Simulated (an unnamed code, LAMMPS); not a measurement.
# Glassy 69SiO2-10CaO-10Na2O-10BaO (mol %) (81 atoms) in motion, part 2 of 2

Aim: follow glassy 69SiO2-10CaO-10Na2O-10BaO (mol %) (81 atoms) for a short time with forces from DFT, then look at structure and electrons in the last frame.

unnamed code; Kohn-Sham DFT, PBEsol, PAW (set soft_2), plane waves.

The cell: 20 Si, 3 Ca, 6 Na, 3 Ba and 49 O. The quench rate of 8 K/ps far exceeds what a furnace or splat quench reaches. The network of bonds at the start is that of the classical potential that made the cell. Sampling is at Γ alone, for a cell whose shortest periodic width is 10 Å. No spin–orbit coupling is included.

So far: Set-up; Making the structure; Dynamics started at 300 K.

## (3) Dynamics started at 300 K (continued)

The trajectory, sampled:

```csv
time (fs),T (K),potential (meV/atom),conserved (meV/atom)
0.0,300,0.0,0.00
17.0,473,-22.2,-0.06
35.0,416,-14.9,-0.08
52.0,520,-28.2,-0.11
70.0,553,-32.5,-0.16
87.0,540,-30.7,-0.11
104.0,627,-41.9,-0.19
122.0,581,-36.1,-0.15
139.0,599,-38.4,-0.19
157.0,580,-35.9,-0.15
174.0,616,-40.5,-0.16
191.0,629,-42.3,-0.21
209.0,564,-33.9,-0.16
226.0,558,-33.1,-0.17
244.0,616,-40.5,-0.16
261.0,554,-32.6,-0.12
```

Mean square displacement from the first frame to the last: Si 0.17 Å², Ca 0.15 Å², Na 0.49 Å², Ba 0.37 Å², O 0.26 Å².

Mean square displacement against time lag:

```csv
time lag (fs),Ba (Å²),Ca (Å²),Na (Å²),O (Å²),Si (Å²)
1.0,1.1e-5,2.7e-5,4.6e-5,8.5e-5,5.5e-5
6.0,3.9e-4,9.7e-4,0.00166,0.00293,0.00189
11.0,0.00131,0.00321,0.00553,0.00889,0.00563
17.0,0.00314,0.00735,0.0130,0.0177,0.0107
22.0,0.00528,0.0118,0.0214,0.0249,0.0140
28.0,0.00858,0.0178,0.0337,0.0329,0.0166
33.0,0.0119,0.0233,0.0457,0.0396,0.0182
38.0,0.0158,0.0289,0.0589,0.0466,0.0197
44.0,0.0213,0.0356,0.0763,0.0551,0.0220
49.0,0.0264,0.0411,0.0919,0.0614,0.0241
55.0,0.0332,0.0475,0.112,0.0675,0.0264
60.0,0.0395,0.0527,0.129,0.0721,0.0284
66.0,0.0476,0.0588,0.150,0.0783,0.0313
71.0,0.0549,0.0638,0.168,0.0845,0.0345
76.0,0.0627,0.0685,0.187,0.0917,0.0382
82.0,0.0726,0.0737,0.209,0.100,0.0428
87.0,0.0813,0.0778,0.227,0.107,0.0462
93.0,0.0923,0.0821,0.249,0.114,0.0499
98.0,0.102,0.0854,0.266,0.120,0.0528
103.0,0.112,0.0885,0.283,0.126,0.0555
109.0,0.124,0.0922,0.302,0.132,0.0589
114.0,0.134,0.0954,0.317,0.138,0.0616
120.0,0.147,0.0993,0.334,0.144,0.0648
125.0,0.158,0.103,0.348,0.149,0.0673
131.0,0.171,0.107,0.363,0.155,0.0705
```

Over the second half of 261 fs the temperature averages 573 K with swings of 34 K r.m.s. The conserved energy stays within 0.28 meV/atom, peak to peak. From first frame to last Na has the largest mean square displacement, 0.49 Å² at the end; the farthest move is 1.20 Å. The mean temperature of 573 K lies well off the 300 K of the input: without a thermostat, the energy that the start releases heats the cell. The run spans 0.26 ps, too short for its means to be equilibrium values.

## (4) Distances and neighbours late in the run

The g(r) is a mean over the second half.

Density 2.98 g/cm³, 13.89 Å³ an atom.

Mean of 15 frames. g(r), total and by pair (bins of 0.2 Å):

```csv
r (Å),total,O-O,O-Si,O-Na,O-Ba,O-Ca,Si-Si
1.40,0.02,0.00,0.07,0.00,0.00,0.00,0.00
1.60,3.54,0.00,11.85,0.00,0.00,0.00,0.00
1.80,0.51,0.00,1.71,0.00,0.00,0.00,0.00
2.00,0.06,0.00,0.00,0.43,0.00,0.43,0.00
2.20,0.34,0.00,0.00,1.80,0.00,3.97,0.00
2.40,0.52,0.43,0.00,2.38,0.75,2.56,0.00
2.60,1.71,3.73,0.00,1.71,2.85,1.41,0.00
2.80,1.18,2.40,0.03,1.09,2.05,0.49,0.50
3.00,0.96,0.85,0.20,1.48,1.84,0.46,3.66
3.20,0.95,0.71,0.64,0.83,0.94,0.63,2.98
3.40,0.94,0.77,1.00,0.79,0.34,0.42,0.19
3.60,0.91,0.66,1.08,0.80,0.46,0.27,0.10
3.80,0.99,0.77,1.44,0.77,0.65,0.48,0.63
4.00,1.06,0.70,1.84,0.63,0.62,1.41,0.54
4.20,1.10,0.76,1.75,0.96,0.81,1.42,0.84
4.40,0.97,0.78,1.10,1.71,1.12,1.14,0.85
4.60,0.98,0.97,0.81,1.42,1.19,1.23,1.71
4.80,1.12,1.44,0.79,1.13,1.31,1.21,1.25
5.00,1.06,1.36,0.75,0.81,1.18,1.34,1.17
```

## (5) Single point at the last frame

The last frame is solved again with fuller output, to read the electronic structure of a thermally displaced geometry.

The input, input.yaml:

```yaml
crystal:
  lattice:
    - [10.39993, 0.0, 0.0]
    - [0.0, 10.39993, 0.0]
    - [0.0, 0.0, 10.39993]
  atoms:
    - { symbol: Si, position: [0.68254, 0.79306, 0.20892] }
    - { symbol: Si, position: [0.55234, 0.58101, 0.8738] }
    - { symbol: Si, position: [0.52897, 0.53259, 0.5849] }
    - { symbol: Si, position: [0.18564, 0.38369, 0.71687] }
    - { symbol: Si, position: [0.26987, 0.64409, 0.82267] }
    - { symbol: Si, position: [0.82239, 0.61121, 0.7997] }
    - { symbol: Si, position: [0.79541, 0.24334, 0.0102] }
    - { symbol: Si, position: [0.33419, 0.11781, 0.65217] }
    - { symbol: Si, position: [0.54497, 0.36996, 0.09354] }
    - { symbol: Si, position: [0.27788, 0.02466, 0.94673] }
    - { symbol: Si, position: [0.23614, 0.50803, 0.46728] }
    - { symbol: Si, position: [0.09529, 0.90121, 0.11769] }
    - { symbol: Si, position: [0.84249, 0.78231, 0.54377] }
    - { symbol: Si, position: [0.98579, 0.40844, 0.15764] }
    - { symbol: Si, position: [0.90105, 0.32107, 0.75629] }
    - { symbol: Si, position: [0.26009, 0.24295, 0.1173] }
    - { symbol: Si, position: [0.57073, 0.79328, 0.47675] }
    - { symbol: Si, position: [0.55242, 0.0081, 0.05848] }
    - { symbol: Si, position: [0.84695, 0.04186, 0.22862] }
    - { symbol: Si, position: [0.04361, 0.66289, 0.99469] }
    - { symbol: Ca, position: [0.17859, 0.83617, 0.5209] }
    - { symbol: Ca, position: [0.37899, 0.95494, 0.27681] }
    - { symbol: Ca, position: [0.72809, 0.53467, 0.31147] }
    - { symbol: Na, position: [0.44277, 0.84527, 0.73322] }
    - { symbol: Na, position: [0.94274, 0.50231, 0.52927] }
    - { symbol: Na, position: [0.73418, 0.28081, 0.45948] }
    - { symbol: Na, position: [0.47344, 0.2905, 0.82464] }
    - { symbol: Na, position: [0.24912, 0.58597, 0.21469] }
    - { symbol: Na, position: [0.97392, 0.71351, 0.30076] }
    - { symbol: Ba, position: [0.71491, 0.04937, 0.70933] }
    - { symbol: Ba, position: [0.44279, 0.27597, 0.38666] }
    - { symbol: Ba, position: [0.07098, 0.1977, 0.41376] }
    - { symbol: O, position: [0.38521, 0.95218, 0.02957] }
    - { symbol: O, position: [0.83183, 0.71115, 0.68107] }
    - { symbol: O, position: [0.82623, 0.11046, 0.09052] }
    - { symbol: O, position: [0.69677, 0.86107, 0.53367] }
    - { symbol: O, position: [0.30531, 0.02089, 0.78124] }
    - { symbol: O, position: [0.76796, 0.68189, 0.14184] }
    - { symbol: O, position: [0.52622, 0.10188, 0.16746] }
    - { symbol: O, position: [0.83965, 0.46251, 0.7495] }
    - { symbol: O, position: [0.01146, 0.00707, 0.21208] }
    - { symbol: O, position: [0.38078, 0.49694, 0.54655] }
    - { symbol: O, position: [0.2481, 0.73759, 0.70309] }
    - { symbol: O, position: [0.60806, 0.73543, 0.33464] }
    - { symbol: O, position: [0.76774, 0.90512, 0.26463] }
    - { symbol: O, position: [0.13876, 0.43284, 0.58048] }
    - { symbol: O, position: [0.51586, 0.49381, 0.99948] }
    - { symbol: O, position: [0.69422, 0.64408, 0.87203] }
    - { symbol: O, position: [0.18494, 0.68043, 0.94532] }
    - { symbol: O, position: [0.24988, 0.41591, 0.35757] }
    - { symbol: O, position: [0.55412, 0.68294, 0.59116] }
    - { symbol: O, position: [0.05561, 0.32983, 0.79655] }
    - { symbol: O, position: [0.15847, 0.63457, 0.4396] }
    - { symbol: O, position: [0.44938, 0.88066, 0.46644] }
    - { symbol: O, position: [0.14153, 0.95843, 0.97549] }
    - { symbol: O, position: [0.6235, 0.45479, 0.49585] }
    - { symbol: O, position: [0.48834, 0.12698, 0.64591] }
    - { symbol: O, position: [0.95288, 0.63976, 0.87196] }
    - { symbol: O, position: [0.03297, 0.55062, 0.11388] }
    - { symbol: O, position: [0.87926, 0.23645, 0.62737] }
    - { symbol: O, position: [0.86083, 0.37431, 0.07791] }
    - { symbol: O, position: [0.00249, 0.78361, 0.07627] }
    - { symbol: O, position: [0.85015, 0.13316, 0.34215] }
    - { symbol: O, position: [0.42692, 0.66638, 0.87579] }
    - { symbol: O, position: [0.38662, 0.33348, 0.11971] }
    - { symbol: O, position: [0.28598, 0.26225, 0.69848] }
    - { symbol: O, position: [0.95815, 0.87418, 0.52116] }
    - { symbol: O, position: [0.28022, 0.18009, 0.97736] }
    - { symbol: O, position: [0.11941, 0.32634, 0.1124] }
    - { symbol: O, position: [0.62198, 0.00864, 0.91846] }
    - { symbol: O, position: [0.25929, 0.14743, 0.2504] }
    - { symbol: O, position: [0.8427, 0.66475, 0.44336] }
    - { symbol: O, position: [0.53161, 0.4828, 0.74093] }
    - { symbol: O, position: [0.2633, 0.48784, 0.80561] }
    - { symbol: O, position: [0.25452, 0.05849, 0.53045] }
    - { symbol: O, position: [0.6391, 0.2711, 0.01797] }
    - { symbol: O, position: [0.59236, 0.38025, 0.2358] }
    - { symbol: O, position: [0.2022, 0.84203, 0.21215] }
    - { symbol: O, position: [0.56253, 0.86074, 0.13587] }
    - { symbol: O, position: [0.83856, 0.22338, 0.86264] }
    - { symbol: O, position: [0.95615, 0.41997, 0.31326] }
kpoints:
  mp_grid: { grid: [1, 1, 1] }
hamiltonian:
  xc: pbesol
scf:
  occupations: { method: fixed }
output:
  forces: true
  stress: true
  populations: true
  dos:
    method: { smearing: { sigma: 0.1 } }
    de: 0.1
    projected: { site_lists: { Ba: [Ba], Ca: [Ca], Na: [Na], O: [O], Si: [Si] } }
  eigenvalues: true
  write_density: true
  write_potential: true
  volumetric_format: npy
  elf: true
```

Started as:

```console
$ dft run input.yaml --threads 4 --pin off --max-ram 8192MiB --backend cpu --events-out ev --progress --plain --runs-dir out
```

Numbers of over 12 decimals in the logs are rounded to 6 here.

Output:

```text
[...]
Crystal: 81 atoms, lattice volume = 1124.841 Å³
Basis set: ecut = 420 eV, 22119 PW (Γ), exchange–correlation on 144×144×144 points (8 copies of the dense FFT grid, shifted against one another)
Bands: 325, of which v1, the nominal top of the filled ones, is band 244 counted from 1 (243 counted from 0)
Symmetry: 1 space group operations
[...]
k-points: 1
[...]
SCF iter   1: F=—  HF=-71826.675570 eV  |F-HF|=—  |Δ(HF+E_count)|=         —  Δρ=1.16e-2  dr2=1.23e0  ethr=1.77e-3  ⟨swp⟩=5.0  Hψ=1263  notcnv=0  defer=79
[...]
SCF iter  10: F=-71826.336230 eV  HF=-71826.336230 eV  |F-HF|=3.60e-8  |Δ(HF+E_count)|=   1.59e-7  Δρ=1.40e-6  dr2=2.90e-8  ethr=2.05e-11  ⟨swp⟩=24.0  Hψ=3572  notcnv=0
SCF 1 converged in 10 iterations: F = -71826.336230 eV  dr2 = 2.90e-8
[...]
SCF converged after 10 iterations
Free energy (F): -71826.336230 eV
[...]
Internal energy: -71826.336230 eV  (E = F + TS)
E sigma→0 (E₀):  -71826.336230 eV
Fermi energy:    4.414356 eV
[...]
--- Forces (eV/Å), atoms counted from 1 ---
  atom   1  Si     0.35099227    -1.55881417    -2.28192516
  atom   2  Si    -1.03365955    -2.44436436    -0.71328015
  atom   3  Si    -0.85318176    -1.83120570     1.55168988
  atom   4  Si    -0.03270843    -1.75000962     2.32607075
  atom   5  Si     2.15747075     0.77369504    -1.21482289
  atom   6  Si     1.67799305     0.60118574    -2.08210854
  atom   7  Si    -0.71674777    -0.45200408     2.56635924
  atom   8  Si    -0.78041937    -1.98521216     0.95318213
  atom   9  Si    -2.29327904    -0.38106619     0.57874305
  atom  10  Si     0.91279277     0.51053758    -2.84007574
  atom  11  Si    -0.24207785     1.52368834     4.71523324
  atom  12  Si     0.08252435     1.62102221     1.68626446
  atom  13  Si    -1.13656932    -0.91866145    -1.73082167
  atom  14  Si     3.15063539     0.17504505     2.52518351
[...]
atom  80  O     -0.48052065     0.35102224     0.90135196
  atom  81  O     -0.52514731    -0.44624408    -1.32866297
  max |Σ_I F_I| component: 1.13e-4 eV/Å
--- Stress (GPa, compression-positive) ---
        0.408478       0.909822       1.240408
        0.909822       2.954059       1.818591
        1.240408       1.818590       0.781502
  P = ⅓ Tr σ = 1.3813 GPa (13.813 kbar)
--- Band table (eV) ---
[...]
--- Löwdin populations: 81 sites ---
  site symbol       q [e]
     0     Si      2.3896
     1     Si      2.2821
     2     Si      2.3606
[...]
80      O      6.9691
  spilling = 0.012990 (of n_electrons = 488.000000)
```

Wall time 21 s (4 threads of Arm Neoverse V1, shared host); peak memory 1.4 GiB.

Numbers from this run:

- free energy: -71826.3362 eV
- free energy per atom: -886.7449 eV/atom
- SCF cycles: 10
- pressure: 1.381 GPa
- r.m.s. force component: 1.268 eV/Å
- longest force: 5.602 eV/Å
- Fermi energy: 4.414 eV
- gap (highest filled to lowest empty level): 3.514 eV
- spilling of the projection: 0.01299

Length of the force by element:

```csv
element,coordination,atoms,mean length of the force (eV/Å),spread,least,most
Ba,all,3,0.450,0.118,0.344,0.615
Ca,all,3,0.899,0.243,0.700,1.24
Na,all,6,0.593,0.298,0.326,1.08
O,all,49,1.72,0.879,0.625,4.75
Si,all,20,3.02,0.987,0.853,5.60
```

Löwdin charges by element (they lack the spilled electrons, 0.078 e an atom on average):

```csv
element,coordination,atoms,mean charge (e),spread,least,most
Ba,all,3,1.87,0.024,1.84,1.89
Ca,all,3,1.75,0.0044,1.75,1.76
Na,all,6,0.789,0.0307,0.727,0.826
O,all,49,-0.862,0.0934,-1.04,-0.729
Si,all,20,1.65,0.0616,1.53,1.77
```

Density of states as counts of states in windows of 1 eV (from the Fermi level), total and the larger projections:

```csv
from (eV),to (eV),total,O p,Si p
-10,-9,7.5,4.5,0.4
-9,-8,12.6,8.6,1.3
-8,-7,14.8,10.8,2.3
-7,-6,18.2,13.7,3.4
-6,-5,16.4,12.6,2.3
-5,-4,40.1,32.8,3.6
-4,-3,48.2,42.1,2.4
-3,-2,54.6,50.2,1.5
-2,-1,48.5,45.2,1.1
-1,0,30.0,28.3,0.5
0,1,0.9,0.8,0.0
1,3,0.0,0.0,0.0
3,4,2.0,0.1,0.1
4,5,3.6,0.3,0.3
```

With fixed occupations the program's Fermi level is the highest filled level; weight inside the gap is the broadening of levels at its edges.

Between -26 and -10 eV lie 178 more states.

The levels nearest the highest filled one (over half full), pooled over k-points and spins:

```csv
level less the highest filled one (eV),occupation
-0.515,2
-0.487,2
-0.403,2
-0.384,2
-0.254,2
0,2
3.51,0
4.85,0
4.95,0
5.22,0
5.29,0
5.38,0
```

Valence density in the ab plane at fractional z = 0.529, with atoms of Si and Ca and Na and O within 0.2 Å of it. It is the smooth field of the valence electrons, not physical close to the nuclei.

Ten steps, logarithmic in the rise over the least value, from '0' (0 e/Å³) to '9' (16 e/Å³), each cell a mean:
```
10000122210011100001110000122
42112321000133211124442112355
53235653101244421246764213577
53257775101234322247764223577
31246764100112221235553212444
10024432000001233222222211221
00001110000001244421011233210
00012210000001245421001233210
00012211000001233310001222100
00012221112221222210000111111
20011221235543212221000001576
41122222357764223453200003899
31245432246763224675310002787
11356431123432124665310000232
01234321001110012333100000000
00112100000000000111110000000
00000000000000000000232101100
11110000000011000000232111110
12221000000001000000011111111
12221011110001100000000001100
01111133321111100000000000000
00001357642100000000000000000
00001368742100000000000000000
00001256531000000000000000000
```
Columns run along a (10.4 Å), rows up along b (10.4 Å). Atoms in or near the plane, at fractional coordinates: Si at (0.84, 0.78), Ca at (0.18, 0.84), Na at (0.94, 0.50), O at (0.70, 0.86), O at (0.38, 0.50), O at (0.96, 0.87), O at (0.25, 0.06).

ELF in the ab plane at fractional z = 0.529, with atoms of Si and Ca and Na and O within 0.2 Å of it. It is the smooth field of the valence electrons, not physical close to the nuclei.

Ten even steps from '_' (0.00) to '@' (0.86), each cell a mean:
```
##--______::==**##==__..--==--..____::==++==::____--**%%%%
@@**....====--....__..++%%@@##==....++@@@@@@**....++%%@@@@
@@##..++@@@@@@**..__==%%@@@@%%**::--%%%%##%%%%--::##@@****
@@++::%%@@@@@@@@--__--##%%%%%%**::++@@%%++%%@@++::##@@####
%%--..##@@@@@@%%::__..==++++==::..::##@@%%%%%%--..--##%%%%
--..__--**##**--______......::++**==::======--......::====
______......______________::**@@@@%%==..__..::==++++==::..
____--++**++--..__________--##%%%%%%**..__..--**##**++--__
__..==**####++--..__....__::++####**==..__..--++****==::__
____::==++**++--::--++++==::--====--..______::====::......
::____..::--::::==%%@@%%%%##::..--++++==::____..__..==****
++__::==++++--::**@@##**%%%%----##@@@@%%**--______==**--++
--..**%%@@@@##::++%%%%%%@@##--++@@%%##@@%%++..____==**++**
__--%%@@@@@@**::::++%%@@%%==..==%%@@%%@@%%++..______--==--
__--##@@@@##==..__..----::..__::**%%@@%%==..______________
____::==++==..__________________::====::__..______::..____
______________________..::::..__________::==::__::++++::__
..==++--..____________..::::..__________--==::__--****--__
--##%%##--______________....____________....____==**++::__
==##%%**::..::----::..__....::::..______________::--::..__
--++++--..--##%%%%**--....--====--..______________________
__::..__--%%@@##%%%%++....::====--..______________________
______..++@@%%++##@@++..____....__________________________
..______==%%@@@@@@%%--______________________________..::::
```
Columns run along a (10.4 Å), rows up along b (10.4 Å). Atoms in or near the plane, at fractional coordinates: Si at (0.84, 0.78), Ca at (0.18, 0.84), Na at (0.94, 0.50), O at (0.70, 0.86), O at (0.38, 0.50), O at (0.96, 0.87), O at (0.25, 0.06).

Mean Löwdin charges: Ba +1.87, Ca +1.75, Na +0.79, O -0.86, Si +1.65 e (they miss 1.3 % of the electrons, so they add up to more than the cell's charge).

The surroundings of Ca23, one of the 3 Ca atoms, nearest first, numbered as they follow in the input and with coordinates relative to it.

```csv
atom,x,y,z,distance (Å),Löwdin charge (e),Fx,Fy,Fz (eV/Å)
Ca23,0.00,0.00,0.00,0.00,1.76,0.44,0.42,-0.45
O72,1.19,1.35,1.37,2.27,-1.04,-0.71,-0.49,0.07
O77,-1.41,-1.61,-0.79,2.28,-1.01,1.23,1.18,0.94
O56,-1.09,-0.83,1.92,2.36,-0.99,0.46,-0.47,-0.43
O38,0.41,1.53,-1.76,2.37,-0.93,-1.34,0.02,1.40
O44,-1.25,2.09,0.24,2.44,-0.84,-0.93,-1.60,1.25
O81,2.37,-1.19,0.02,2.65,-0.97,-0.53,-0.45,-1.33
Si1,-0.47,2.69,-1.07,2.93,1.61,0.35,-1.56,-2.28
Na26,0.06,-2.64,1.54,3.06,0.73,0.90,-0.59,-0.16
Na29,2.56,1.86,-0.11,3.16,0.79,0.53,0.17,-0.71
Na25,2.23,-0.34,2.27,3.20,0.79,0.11,0.16,-0.27
O61,1.38,-1.67,-2.43,3.25,-0.77,-1.70,-1.87,-1.88
```

## (6) Outcome

* mean temperature, second half: 572.7 K
* temperature swing, second half: 34.49 K
* slope of the conserved energy against time, by least squares: -0.0595 meV/atom/ps
* free energy per atom: -886.7449 eV/atom
* pressure: 1.381 GPa
* r.m.s. force component: 1.268 eV/Å
* gap (highest filled to lowest empty level): 3.514 eV
* wall time of the 2 DFT runs: 30 min

**Reading.** Over the second half of 261 fs the temperature averages 573 K with swings of 34 K r.m.s. The conserved energy stays within 0.28 meV/atom, peak to peak. The mean temperature of 573 K lies well off the 300 K of the input: without a thermostat, the energy that the start releases heats the cell. The run spans 0.26 ps, too short for its means to be equilibrium values. Between filled and empty levels lie 3.51 eV (at Γ alone); a semilocal functional tends to put such gaps too low. In a disordered cell it changes from sample to sample, and tail or defect levels can set it.

Caveats: The pressure of a single frame lacks the kinetic term, about 0.57 GPa here.

[Logs are printed without paths, hosts, clocks, repeated set-up lines and the standing remarks that a program may print on its own settings, such as how far it seeks lower states.]

[Hosts, paths, dates, database ids (printed as entryN), source tags and the programs' standing remarks are cut or masked in the printed files.]
